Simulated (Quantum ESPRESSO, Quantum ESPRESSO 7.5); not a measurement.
## CsI (caesium chloride type): gap and tunnelling decay against the lattice constant

How does squeezing or stretching CsI (caesium chloride type) change its quality as a tunnel barrier?

Method: plane-wave DFT, PBE, GBRV ultrasoft pseudopotentials, in Quantum ESPRESSO 7.5.

The structure was built from a prototype and need not be the compound's stable phase.

## 1. The structure

The structure is cubic, space group Pm-3m (No. 221). Conventional cell: a = 4.319 Å, b = 4.319 Å, c = 4.319 Å, α = 90.00°, β = 90.00°, γ = 90.00°. Nearest to Cs lie 8 I at 3.74 Å. Nearest to I lie 8 Cs at 3.74 Å. Farther neighbours and most contacts between anions are not listed.

## 2. Self-consistent run, a = 4.319 Å

pwcond needs a cell whose third axis lies along the current and stands perpendicular to the other two.

a0.scf.in

```
&control
  prefix = 'a0.scf'
  outdir = './out'
  pseudo_dir = './pseudo'
  calculation = 'scf'
  tprnfor = .true.
/
&system
  ibrav = 0
  nat = 2
  ntyp = 2
  ecutwfc = 40
  ecutrho = 200
  occupations = 'fixed'
  nbnd = 12
/
&electrons
  conv_thr = 1e-09
  mixing_beta = 0.6
  electron_maxstep = 120
/
ATOMIC_SPECIES
  Cs  132.9055  cs_pbe_v1.uspp.F.UPF
  I   126.9045  i_pbe_v1.uspp.F.UPF
CELL_PARAMETERS angstrom
  4.31900000000000 0.00000000000000 0.00000000000000
  0.00000000000000 4.31900000000000 0.00000000000000
  0.00000000000000 0.00000000000000 4.31900000000000
ATOMIC_POSITIONS crystal
  Cs  0.000000000000 0.000000000000 0.000000000000
  I   0.500000000000 0.500000000000 0.500000000000
K_POINTS automatic
  6 6 6 0 0 0
```

On the command line:

```sh
OMP_NUM_THREADS=1 mpirun -n 2 pw.x -nk 2 -in a0.scf.in > a0.scf.out
```

The program printed:

```text
Program PWSCF v.7.5 starts
[citation notice left out]

     Parallel version (MPI & OpenMP), running on       2 processor cores
     Number of MPI processes:                 2
     Threads/MPI process:                     1

     MPI processes distributed on     1 nodes
[...]
Current dimensions of program PWSCF are:
     Max number of different atomic species (ntypx) = 10
     Max number of k-points (npk) =  40000
     Max angular momentum in pseudopotentials (lmaxx) =  4
     Message from routine setup:
     using ibrav=0 with symmetry is DISCOURAGED, use correct ibrav instead

     K-points division:     npool     =       2
     Subspace diagonalization in iterative solution of the eigenvalue problem:
     a serial algorithm will be used

     G-vector sticks info
     --------------------
     sticks:   dense  smooth     PW     G-vecs:    dense   smooth      PW
     Sum        1057     853    261                25821    18613    3119

     Using Slab Decomposition

     bravais-lattice index     =            0
     lattice parameter (alat)  =       8.1617  a.u.
     unit-cell volume          =     543.6836 (a.u.)^3
     number of atoms/cell      =            2
     number of atomic types    =            2
     number of electrons       =        16.00
     number of Kohn-Sham states=           12
     kinetic-energy cutoff     =      40.0000  Ry
     charge density cutoff     =     200.0000  Ry
     scf convergence threshold =      1.0E-09
     mixing beta               =       0.6000
     number of iterations used =            8  plain     mixing
     Exchange-correlation= SLA  PW   PBE  PBE
                           (   1   4   3   4   0   0   0)

     celldm(1)=   8.161727  celldm(2)=   0.000000  celldm(3)=   0.000000
     celldm(4)=   0.000000  celldm(5)=   0.000000  celldm(6)=   0.000000

     crystal axes: (cart. coord. in units of alat)
               a(1) = (   1.000000   0.000000   0.000000 )
               a(2) = (   0.000000   1.000000   0.000000 )
               a(3) = (   0.000000   0.000000   1.000000 )

     reciprocal axes: (cart. coord. in units 2 pi/alat)
               b(1) = (  1.000000  0.000000  0.000000 )
               b(2) = (  0.000000  1.000000  0.000000 )
               b(3) = (  0.000000  0.000000  1.000000 )

     PseudoPot. # 1 for Cs read from file:
     ./pseudo/cs_pbe_v1.uspp.F.UPF
     Pseudo is Ultrasoft + core correction, Zval =  9.0
     Generated by new atomic code, or converted to UPF format
     Using radial grid of  905 points,  6 beta functions with:
                l(1) =   0
                l(2) =   0
                l(3) =   1
                l(4) =   1
                l(5) =   2
                l(6) =   2
     Q(r) pseudized with  6 coefficients,  rinner =    1.500   1.500   1.500
                                                       1.500   1.500

     PseudoPot. # 2 for I  read from file:
     ./pseudo/i_pbe_v1.uspp.F.UPF
     Pseudo is Ultrasoft + core correction, Zval =  7.0
     Generated by new atomic code, or converted to UPF format
     Using radial grid of  893 points,  6 beta functions with:
                l(1) =   0
                l(2) =   0
                l(3) =   1
                l(4) =   1
                l(5) =   2
                l(6) =   2
     Q(r) pseudized with  8 coefficients,  rinner =    1.500   1.500   1.500
                                                       1.500   1.500

     atomic species   valence    mass     pseudopotential
     Cs                9.00   132.90550     Cs( 1.00)
     I                 7.00   126.90450     I ( 1.00)

     48 Sym. Ops., with inversion, found

   Cartesian axes

     site n.     atom                  positions (alat units)
         1        Cs     tau(   1) = (   0.0000000   0.0000000   0.0000000  )
         2        I      tau(   2) = (   0.5000000   0.5000000   0.5000000  )

     number of k points=    20
                       cart. coord. in units 2pi/alat
        k(    1) = (   0.0000000   0.0000000   0.0000000), wk =   0.0092593
        k(    2) = (   0.0000000   0.0000000   0.1666667), wk =   0.0555556
        k(    3) = (   0.0000000   0.0000000   0.3333333), wk =   0.0555556
        k(    4) = (   0.0000000   0.0000000  -0.5000000), wk =   0.0277778
        k(    5) = (   0.0000000   0.1666667   0.1666667), wk =   0.1111111
        k(    6) = (   0.0000000   0.1666667   0.3333333), wk =   0.2222222
        k(    7) = (   0.0000000   0.1666667  -0.5000000), wk =   0.1111111
        k(    8) = (   0.0000000   0.3333333   0.3333333), wk =   0.1111111
        k(    9) = (   0.0000000   0.3333333  -0.5000000), wk =   0.1111111
        k(   10) = (   0.0000000  -0.5000000  -0.5000000), wk =   0.0277778
[...]
k(   20) = (  -0.5000000  -0.5000000  -0.5000000), wk =   0.0092593

     Dense  grid:    25821 G-vectors     FFT dimensions: (  40,  40,  40)

     Smooth grid:    18613 G-vectors     FFT dimensions: (  36,  36,  36)

     Estimated max dynamical RAM per process >      61.13 MB

     Estimated total dynamical RAM >     115.95 MB

     Check: negative core charge=   -0.000002

     Initial potential from superposition of free atoms

     starting charge      15.9605, renormalised to      16.0000
     Starting wfcs are   17 randomized atomic wfcs

     total cpu time spent up to now is        1.3 secs

     per-process dynamical memory:    27.0 Mb

     Self-consistent Calculation

     iteration #  1     ecut=    40.00 Ry     beta= 0.60
     Davidson diagonalization with overlap
     ethr =  1.00E-02,  avg # of iterations =  4.1

     Threshold (ethr) on eigenvalues was too large:
     Diagonalizing with lowered threshold

     Davidson diagonalization with overlap
     ethr =  1.62E-04,  avg # of iterations =  3.1

     total cpu time spent up to now is        2.1 secs

     total energy              =    -128.92073381 Ry
     estimated scf accuracy    <       0.02468722 Ry

     iteration #  2     ecut=    40.00 Ry     beta= 0.60
[...]
total energy              =    -128.92731199 Ry
     estimated scf accuracy    <       0.00168967 Ry

     iteration #  3     ecut=    40.00 Ry     beta= 0.60
[...]
total energy              =    -128.92761906 Ry
     estimated scf accuracy    <       0.00019224 Ry

     iteration #  4     ecut=    40.00 Ry     beta= 0.60
[...]
total energy              =    -128.92764868 Ry
     estimated scf accuracy    <       0.00000745 Ry

     iteration #  5     ecut=    40.00 Ry     beta= 0.60
[...]
total energy              =    -128.92765329 Ry
     estimated scf accuracy    <       0.00000017 Ry

     iteration #  6     ecut=    40.00 Ry     beta= 0.60
[...]
total energy              =    -128.92765362 Ry
     estimated scf accuracy    <          1.0E-09 Ry

     iteration #  7     ecut=    40.00 Ry     beta= 0.60
[...]
End of self-consistent calculation

          k = 0.0000 0.0000 0.0000 (  2325 PWs)   bands (ev):

   -15.5624  -6.2875  -2.2347  -2.2347  -2.2347   4.6216   4.6216   4.6216
     8.5386   8.5386   9.2000  12.7904

          k = 0.0000 0.0000 0.1667 (  2325 PWs)   bands (ev):

   -15.5492  -6.3053  -2.2803  -2.2043  -2.2043   3.9912   4.5469   4.5469
     8.7276   9.2320   9.9759  12.6840

          k = 0.0000 0.0000 0.3333 (  2316 PWs)   bands (ev):

   -15.5224  -6.3474  -2.3396  -2.1420  -2.1420   3.0584   4.3929   4.3929
     9.2601  10.7966  11.4195  12.1120

          k = 0.0000 0.0000-0.5000 (  2360 PWs)   bands (ev):

   -15.5089  -6.3716  -2.3531  -2.1099  -2.1099   2.6703   4.3137   4.3137
     9.7599  11.2194  11.9391  12.1897

          k = 0.0000 0.1667 0.1667 (  2335 PWs)   bands (ev):

   -15.5364  -6.3002  -2.3987  -2.1772  -2.1703   3.7952   4.2894   4.5120
     9.1429   9.6952  10.2399  12.0419

          k = 0.0000 0.1667 0.3333 (  2322 PWs)   bands (ev):

   -15.5106  -6.2962  -2.4896  -2.2284  -2.1215   3.2035   4.1604   4.4341
     9.6183  10.5882  11.1581  11.8054

[...]
highest occupied, lowest unoccupied level (ev):     4.6524    8.5386

!    total energy              =    -128.92765362 Ry
     estimated scf accuracy    <          1.0E-10 Ry

     The total energy is the sum of the following terms:
     one-electron contribution =       0.65994565 Ry
     hartree contribution      =       6.80638141 Ry
     xc contribution           =     -78.82128838 Ry
     ewald contribution        =     -57.57269229 Ry

     convergence has been achieved in   7 iterations

     Forces acting on atoms (cartesian axes, Ry/au):

     atom    1 type  1   force =     0.00000000    0.00000000    0.00000000
     atom    2 type  2   force =     0.00000000    0.00000000    0.00000000

     Total force =     0.000000     Total SCF correction =     0.000000

[...]
=------------------------------------------------------------------------------=
   JOB DONE.
=------------------------------------------------------------------------------=
```

Run time: 5.5 s. Hardware: 2 MPI ranks of Intel Xeon Platinum 8559C (Emerald Rapids), shared host; peak memory 0.15 GiB.

Numbers from this step:

| Quantity | Value |
| --- | --- |
| free energy | -1754.1501 eV |
| valence top, on the run's zero | 4.652 eV |
| conduction bottom, on the run's zero | 8.539 eV |
| gap by band count | 3.886 eV |

(Continued in part 2 of 4.)

[Logs are printed without paths, hosts, clocks, repeated set-up lines and the standing remarks that a program may print on its own settings, such as how far it seeks lower states.]

[Hosts, paths, dates, database ids (printed as entryN), source tags and the programs' standing remarks are cut or masked in the printed files.]

[Maps of the electrostatic potential energy from the unnamed code leave out the sawtooth potential of an applied field or a dipole correction, so their vacuum need not be flat; planar profiles and work functions include it.]
